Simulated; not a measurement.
# Phonon-limited resistivity of Tl (P6_3/mmc), part 2 of 3

The plan: relax Tl (P6_3/mmc), check its phonons, and, if the lattice is stable, compute its Eliashberg function and ρ(T).

DFT PBE, scalar-relativistic, plane waves, PAW.

So far. Step 3 (Relaxing cell and atoms): The largest force is now zero by symmetry and the largest stress component 0.011 GPa. Step 4 (Relaxing tightly for phonons): The largest force is now zero by symmetry and the largest stress component 0.0071 GPa, small enough for phonons. The relaxed cell has a = 3.571, c = 5.671 Å (conventional setting).

### Step 5. Electron–phonon run: q 3×3×2, k 12×12×6, scattering 18×18×12

Phonons, couplings and the Boltzmann equation in one run.

input.yaml

```yaml
crystal:
  lattice:
    - [3.5706992974, 0.0, 0.0]
    - [-1.7853496487, 3.0923163008, 0.0]
    - [0.0, 0.0, 5.6710929796]
  atoms:
    - { symbol: Tl, position: [0.3333333333, 0.6666666667, 0.25] }
    - { symbol: Tl, position: [0.6666666667, 0.3333333333, 0.75] }
kpoints:
  mp_grid: { grid: [12, 12, 6] }
hamiltonian:
  xc: pbe
scf:
  occupations: { method: methfessel_paxton, width: 0.2 }
output:
  eigenvalues: true
phonons:
  method: dfpt
  qmesh: [3, 3, 2]
  temperatures: { t_max: 1000, t_step: 50 }
  qpath:
    path:
      - [[0.0, 0.0, 0.0], [0.5, 0.0, 0.0], [0.33333333, 0.33333333, 0.0], [0.0, 0.0, 0.0], [0.0, 0.0, 0.5], [0.5, 0.0, 0.5], [0.33333333, 0.33333333, 0.5], [0.0, 0.0, 0.5]]
      - [[0.5, 0.0, 0.5], [0.5, 0.0, 0.0]]
    npoints: 6
  electrical_resistivity:
    mesh: [18, 18, 12]
    temperatures: [20.0, 50.0, 80.0, 100.0, 150.0, 200.0, 273.0, 300.0, 400.0, 500.0, 600.0, 800.0]
  superconductivity: { mesh: [18, 18, 12] }
```

Launch:

```console
> dft run input.yaml --threads 16 --pin off --max-ram 122880MiB --backend cuda --events-out ev --progress --plain --runs-dir out
```

Numbers of over 12 decimals in the logs are rounded to 6 here.

Log:

```text
[...]
Crystal: 2 atoms, lattice volume = 62.619 Å³
Basis set: ecut = 420 eV, 1213 PW (Γ), exchange–correlation on 48×48×80 points (8 copies of the dense FFT grid, shifted against one another)
Bands: 17, of which v1, the nominal top of the filled ones, is band 13 counted from 1 (12 counted from 0)
Symmetry: 24 space group operations
k-points: 76 of 864
[...]
SCF iter   1: F=—  HF=-22888.310752 eV  |F-HF|=—  |Δ(HF+E_count)|=         —  Δρ=6.99e-4  dr2=3.99e-4  ethr=1.77e-3  ⟨swp⟩=4.9  Hψ=5913  notcnv=0
[...]
SCF iter   2: F=—  HF=-22888.311370 eV  |F-HF|=—  |Δ(HF+E_count)|=   6.19e-4  S|Δr|=    0.00e0  Δρ=4.64e-4  dr2=1.99e-4  ethr=1.53e-6  ⟨swp⟩=2.0  Hψ=2746  notcnv=0
[...]
SCF iter   9: F=-22888.311485 eV  HF=-22888.311485 eV  |F-HF|=7.28e-12  |Δ(HF+E_count)|=  7.28e-12  S|Δr|=    0.00e0  Δρ=3.20e-8  dr2=5.39e-13  ethr=1.00e-12  ⟨swp⟩=4.9  Hψ=5374  notcnv=0
SCF 1 converged in 9 iterations: F = -22888.311485 eV  dr2 = 5.39e-13
[...]
NSCF: frozen V_eff on 76 k-points, pencils in batches of 32, up to order 68
[...]
NSCF: frozen V_eff on 76 k-points
[...]
DFPT response loops at q = (0, 0, 0) (fractional): preconditioner auto → Kerker (q_TF=auto, 2.357 Å⁻¹) (partly filled bands, converged f_vac=0.000); β = 1.00, the filter's whole step (`scf.mixing.beta` (0.50) is not read by the response loops under this deck's `scf.mixing.preconditioner`; to damp them name `kerker` or `kerker_dos`, under which they read `scf.mixing.beta`, and type it under 1.00, their step now; both keys bind the ground state too); Anderson in place of MSR1; while a model of the screening serves, it and β = 1 on shorter waves in the place of filter and β
[...]
SCF iter   1: F=—  HF=-22888.310752 eV  |F-HF|=—  |Δ(HF+E_count)|=         —  Δρ=6.99e-4  dr2=3.99e-4  ethr=1.77e-3  ⟨swp⟩=4.9  Hψ=5913  notcnv=0
[...]
SCF iter   4: F=—  HF=-22888.311389 eV  |F-HF|=—  |Δ(HF+E_count)|=   4.78e-5  S|Δr|=    0.00e0  Δρ=3.05e-5  dr2=5.44e-7  ethr=3.40e-8  ⟨swp⟩=2.6  Hψ=2248  notcnv=0
[...]
SCF 2 converged in 9 iterations: F = -22888.311485 eV  dr2 = 5.39e-13
[...]
SCF converged after 9 iterations
[...]
Hall coefficient in a weak field at 50 K (a third of the trace): -1.140e-10 m³/C (as a tensor it moves by 3.8 % between the two finest meshes); by each state's relaxation time: -9.503e-11 m³/C; by a constant relaxation time: -1.211e-10 m³/C
  mean free path at 80 K (of a tensor a third of its trace): 24.4 nm by what each carries, 22.3 by the Fermi surface alone
[...]
the resistivity times a path that all electrons share, by the Fermi surface of the deck's mesh alone (a third of the trace): 1.188e-15 Ω·m²
  not converged in the mesh (λ; λ_tr; the resistivity at 20 K by 16.04 %; the resistivity at 50 K by 16.43 %; the resistivity at 80 K by 16.49 %; the resistivity at 100 K by 16.47 %; the resistivity at 150 K by 16.31 %; the resistivity at 200 K by 16.08 %; the resistivity at 273 K by 15.68 %; the resistivity at 300 K by 15.53 %; the resistivity at 400 K by 14.96 %; the resistivity at 500 K by 14.42 %; the resistivity [...]
  vibrations of 18 cells: unjudged by the run; compare a larger repeat
  the changes of the potential over all sites missed a rigid shift's by 0.00 % (the site terms' by 0.00 %)
  at the force constants' own smearing the fine mesh and the k-points of their solves give squared frequencies that differ by 20.7 % of the larger at the most, at (0, 0.3333, 0)
--- Superconductivity: potentials and phonons of a 3×3×2 supercell ---
           mesh         λ    ħω_log (meV)  μ* declared at (meV)
       18×18×12    1.0301           3.854                4.633
          9×9×6    1.1238           3.872                4.642
  λ by the species' shares of the modes' patterns: Tl 1.0301
  with the Fermi level up to 9.6 meV (the hardest mode) off, states and modes as they are: density of states 0.4400 to 0.4434 /eV of one spin and cell, λ 1.0252 to 1.0359
  transition temperature on the deck's mesh (K), isotropic and anisotropic, restricted to the Fermi surface (FSR) and over the full bandwidth (FBW), and the last with the density of states resolved in a narrower window:
        μ*   McMillan   Allen–Dynes      iso. FSR      iso. FBW    aniso. FSR    aniso. FBW  narrow window
      0.08      3.560         3.832         3.712         3.712         3.756         3.756          3.756
      0.10      3.257         3.483         3.325         3.325         3.371         3.371          3.371
      0.12      2.960         3.147         2.956         2.957         3.004         3.004          3.004
      0.13      2.813         2.983         2.779         2.779         2.828         2.828          2.828
      0.14      2.668         2.823         2.607         2.607         2.656         2.656          2.656
      0.16      2.384         2.511         2.278         2.278         2.328         2.329          2.329
      0.20      1.845         1.929         1.685         1.686         1.737         1.737          1.737
  isotope coefficients −∂ln Tc/∂ln M under μ* = 0.13, the force constants as they are, of the isotropic transitions restricted to the Fermi surface and over the full bandwidth: Tl 0.447 and 0.447
  gaps at the Fermi level over the full bandwidth under μ* = 0.1, 0.843 K: 0.404 to 0.709 meV
[...]
not converged in the mesh (λ, the transition temperature): between neighbouring meshes, the two finest first, λ moves by 9.10 % and the anisotropic transition temperature over the full bandwidth at μ* = 0.13 by 17.40 %; converged means that the two finest part by at most 2.00 % and 5.00 %
  vibrations of 18 cells: unjudged by the run; compare a larger repeat
[...]
```

The job ended after 43 s (1 × NVIDIA GB200 with 16 threads of Arm Neoverse V2, shared host; peak memory 4.3 GiB).

In the SCF lines HF is the Harris–Foulkes energy and dr2 the Hartree energy of the density residual, in eV; the loop may stop once dr2 is under the threshold and the program's other checks hold. Hψ counts applications of the Hamiltonian.

Numbers from this step:

```yaml
zero_point_energy: 0.01600 eV/cell
share_of_imaginary_modes_in_the_plain_interpolation_between_solved_wavevectors: 0
highest_frequency_solved_or_plainly_interpolated: 82.4 cm⁻¹
debye_temperature_second_moment: 86 K
resistivity_at_300_k: 20.78 μΩ cm, mean of the axes
coupling_constant_lambda: 1.03
density_of_states_at_the_fermi_level: 0.4415 states/eV a spin and cell
log_mean_phonon_energy_omega_log: 3.854 meV
transport_coupling_constant_lambda_tr: 0.8743, 0.8743, 0.8815 (xx, yy, zz)
drude_plasma_energy: 6.773, 6.773, 7.96 eV (xx, yy, zz)
resistivity_times_mean_free_path: 13.05, 13.05, 9.55 × 10⁻¹⁶ Ω m² (xx, yy, zz)
second_moment_phonon_energy_omega: 4.633 meV
coupling_lambda_by_branch: 0.32, 0.226, 0.158, 0.143, 0.104, 0.0786 (branches by rank of frequency)
```

Phonon-limited, linearised Boltzmann equation on a 18x18x12 mesh. Resistivity against temperature; values in μΩ cm:

```tsv
temperature (K)	along x	along z
20	0.872	0.653
50	3.44	2.52
80	5.85	4.28
100	7.42	5.42
150	11.3	8.24
200	15.1	11.1
273	20.8	15.2
300	22.8	16.7
400	30.6	22.4
500	38.3	28.1
600	46.2	33.9
800	62.0	45.7
```

By its own test the run is not converged in the mesh. λ = 1.03 and 20.8 μΩ cm at 300 K. The run's own test puts 16 % between its two finest meshes on the component of the resistivity at 300 K that moves most, so it is not converged. By the run's own test λ moves by 9 % between its two finest scattering meshes.

### Step 6. Coupling and resistivity: q 3×3×2, k 18×18×10, scattering 24×24×12

The next rung changes the k mesh of the density and its response; the scattering mesh, which samples the Fermi surface.

input.yaml, as its differences from that of step 5:

```diff
@@ -9,3 +9,3 @@
 kpoints:
-  mp_grid: { grid: [12, 12, 6] }
+  mp_grid: { grid: [18, 18, 10] }
 hamiltonian:
@@ -26,4 +26,4 @@
   electrical_resistivity:
-    mesh: [18, 18, 12]
+    mesh: [24, 24, 12]
     temperatures: [20.0, 50.0, 80.0, 100.0, 150.0, 200.0, 273.0, 300.0, 400.0, 500.0, 600.0, 800.0]
-  superconductivity: { mesh: [18, 18, 12] }
+  superconductivity: { mesh: [24, 24, 12] }
```

Log:

```text
[...]
Crystal: 2 atoms, lattice volume = 62.619 Å³
Basis set: ecut = 420 eV, 1213 PW (Γ), exchange–correlation on 48×48×80 points (8 copies of the dense FFT grid, shifted against one another)
Bands: 17, of which v1, the nominal top of the filled ones, is band 13 counted from 1 (12 counted from 0)
Symmetry: 24 space group operations
k-points: 222 of 3240
[...]
0.12      2.941         3.126         2.937         2.937         2.984         2.984          2.984
      0.13      2.794         2.963         2.760         2.760         2.808         2.808          2.808
      0.14      2.650         2.802         2.588         2.588         2.636         2.637          2.637
      0.16      2.366         2.492         2.260         2.260         2.309         2.309          2.309
      0.20      1.827         1.911         1.668         1.668         1.719         1.719          1.719
[...]
vibrations of 18 cells: unjudged by the run; compare a larger repeat
[...]
[key lines of the parts left out:]
SCF converged after 8 iterations
```

Elapsed: 75 s, on 1 × NVIDIA GB200 with 16 threads; peak memory 4.3 GiB; 13 min of CPU time.

Numbers from this step:

```yaml
zero_point_energy: 0.01559 eV/cell
highest_frequency_solved_or_plainly_interpolated: 78.2 cm⁻¹
debye_temperature_second_moment: 84 K
resistivity_at_300_k: 20.68 μΩ cm, mean of the axes
coupling_constant_lambda: 1.026
density_of_states_at_the_fermi_level: 0.4424 states/eV a spin and cell
log_mean_phonon_energy_omega_log: 3.857 meV
transport_coupling_constant_lambda_tr: 0.8694, 0.8694, 0.8814 (xx, yy, zz)
drude_plasma_energy: 6.782, 6.782, 7.966 eV (xx, yy, zz)
resistivity_times_mean_free_path: 13, 13, 9.525 × 10⁻¹⁶ Ω m² (xx, yy, zz)
second_moment_phonon_energy_omega: 4.641 meV
coupling_lambda_by_branch: 0.318, 0.228, 0.156, 0.142, 0.103, 0.0788 (branches by rank of frequency)
```

Some points of the scattering mesh along the symmetry lines, up to three branches each (those of largest λ), at most 39 rows; the frequencies are those of the scattering step, which can differ from the solved and plainly interpolated ones; single rows converge slowly. Mode couplings:

```tsv
q1	q2	q3	branch	ħω (meV)	λ_q	half width (meV)
0.2917	0	0	1	1.87	0.867	0.00422
0.2917	0	0	2	2.68	0.325	0.00325
0.2917	0	0	4	5.66	0.202	0.009
0.4167	0.1667	0	1	4.2	0.145	0.00355
0.4167	0.1667	0	2	4.31	0.252	0.0065
0.4167	0.1667	0	4	6.15	0.157	0.00826
0.1667	0.1667	0	1	2.55	0.403	0.00365
0.1667	0.1667	0	2	2.89	0.306	0.00356
0.1667	0.1667	0	3	4.54	0.316	0.00903
0	0	0.25	1	1.37	0.245	6.43e-4
0	0	0.25	2	1.37	0.245	6.43e-4
0	0	0.25	3	3.02	0.168	0.00212
0.1667	0	0.5	1	2.89	0.139	0.00161
0.1667	0	0.5	3	3.41	0.266	0.00432
0.1667	0	0.5	4	3.41	0.266	0.00432
0.4583	0	0.5	1	3.58	0.458	0.00817
0.4583	0	0.5	2	3.58	0.458	0.00817
0.4583	0	0.5	3	4.02	0.28	0.00629
0.2917	0.2917	0.5	1	3.01	0.563	0.00707
0.2917	0.2917	0.5	2	3.01	0.563	0.00707
0.2917	0.2917	0.5	3	5.96	0.2	0.00987
0	0	0.5	1	2.15	0.63	0.00403
0	0	0.5	2	2.15	0.63	0.00403
0	0	0.5	3	2.15	0.63	0.00403
0.5	0	0	1	2.59	0.4	0.00373
0.5	0	0	3	4.85	0.228	0.00747
0.5	0	0	6	7.91	0.141	0.0123
```

By its own test the run is not converged in the mesh. λ = 1.03 and 20.7 μΩ cm at 300 K, against 1.03 and 20.8 in the run with q 3×3×2, k 12×12×6, scattering 18×18×12 (-0.4 % and -0.5 %).

### Step 7. Electron–phonon run: q 6×6×3, k 18×18×9, scattering 36×36×20

The next rung changes the q mesh, which sets the reach of the force constants and couplings; the k mesh of the density and its response; the scattering mesh, which samples the Fermi surface.

input.yaml, the sections that differ from step 6:

```yaml
kpoints:
  mp_grid: { grid: [18, 18, 9] }
phonons:
  method: dfpt
  qmesh: [6, 6, 3]
  temperatures: { t_max: 1000, t_step: 50 }
  qpath:
    path:
      - [[0.0, 0.0, 0.0], [0.5, 0.0, 0.0], [0.33333333, 0.33333333, 0.0], [0.0, 0.0, 0.0], [0.0, 0.0, 0.5], [0.5, 0.0, 0.5], [0.33333333, 0.33333333, 0.5], [0.0, 0.0, 0.5]]
      - [[0.5, 0.0, 0.5], [0.5, 0.0, 0.0]]
    npoints: 6
  electrical_resistivity:
    mesh: [36, 36, 20]
    temperatures: [20.0, 50.0, 80.0, 100.0, 150.0, 200.0, 273.0, 300.0, 400.0, 500.0, 600.0, 800.0]
  superconductivity: { mesh: [36, 36, 20] }
# crystal, hamiltonian, scf, output: as in step 6
```

Log:

```text
[...]
Crystal: 2 atoms, lattice volume = 62.619 Å³
Basis set: ecut = 420 eV, 1213 PW (Γ), exchange–correlation on 48×48×80 points (8 copies of the dense FFT grid, shifted against one another)
Bands: 17, of which v1, the nominal top of the filled ones, is band 13 counted from 1 (12 counted from 0)
Symmetry: 24 space group operations
k-points: 185 of 2916
[...]
0.20      1.914         2.006         1.755         1.755         1.803         1.802          1.802
[...]
converged in the mesh: between neighbouring meshes, the two finest first, λ moves by 0.37 % and 8.29 % and the anisotropic transition temperature over the full bandwidth at μ* = 0.13 by 0.65 % and 15.06 %; converged means that the two finest part by at most 2.00 % and 5.00 %
  vibrations of 108 cells: unjudged by the run; compare a larger repeat
[...]
[key lines of the parts left out:]
SCF converged after 8 iterations
```

It took 5.3 min on 1 × NVIDIA GB200 with 16 threads; peak memory 16 GiB; 57 min of CPU time.

Numbers from this step:

* zero-point energy: 0.01563 eV/cell
* highest frequency, solved or plainly interpolated: 77.7 cm⁻¹
* resistivity at 300 K: 21.33 μΩ cm, mean of the axes
* coupling constant λ: 1.054
* density of states at the Fermi level: 0.447 states/eV a spin and cell
* log mean phonon energy ħω_log: 3.796 meV
* transport coupling constant λ_tr: 0.8956, 0.8956, 0.904 (xx, yy, zz)
* Drude plasma energy: 6.723, 6.723, 8.057 eV (xx, yy, zz)
* resistivity times mean free path: 13.23, 13.23, 9.198 × 10⁻¹⁶ Ω m² (xx, yy, zz)
* second-moment phonon energy ħω₂: 4.613 meV
* coupling λ by branch: 0.335, 0.236, 0.157, 0.143, 0.104, 0.0791 (branches by rank of frequency)

(Continued in part 3 of 3.)

[Logs are printed without paths, hosts, clocks, repeated set-up lines and the standing remarks that a program may print on its own settings, such as how far it seeks lower states.]

[Hosts, paths, dates, database ids (printed as entryN), source tags and the programs' standing remarks are cut or masked in the printed files.]
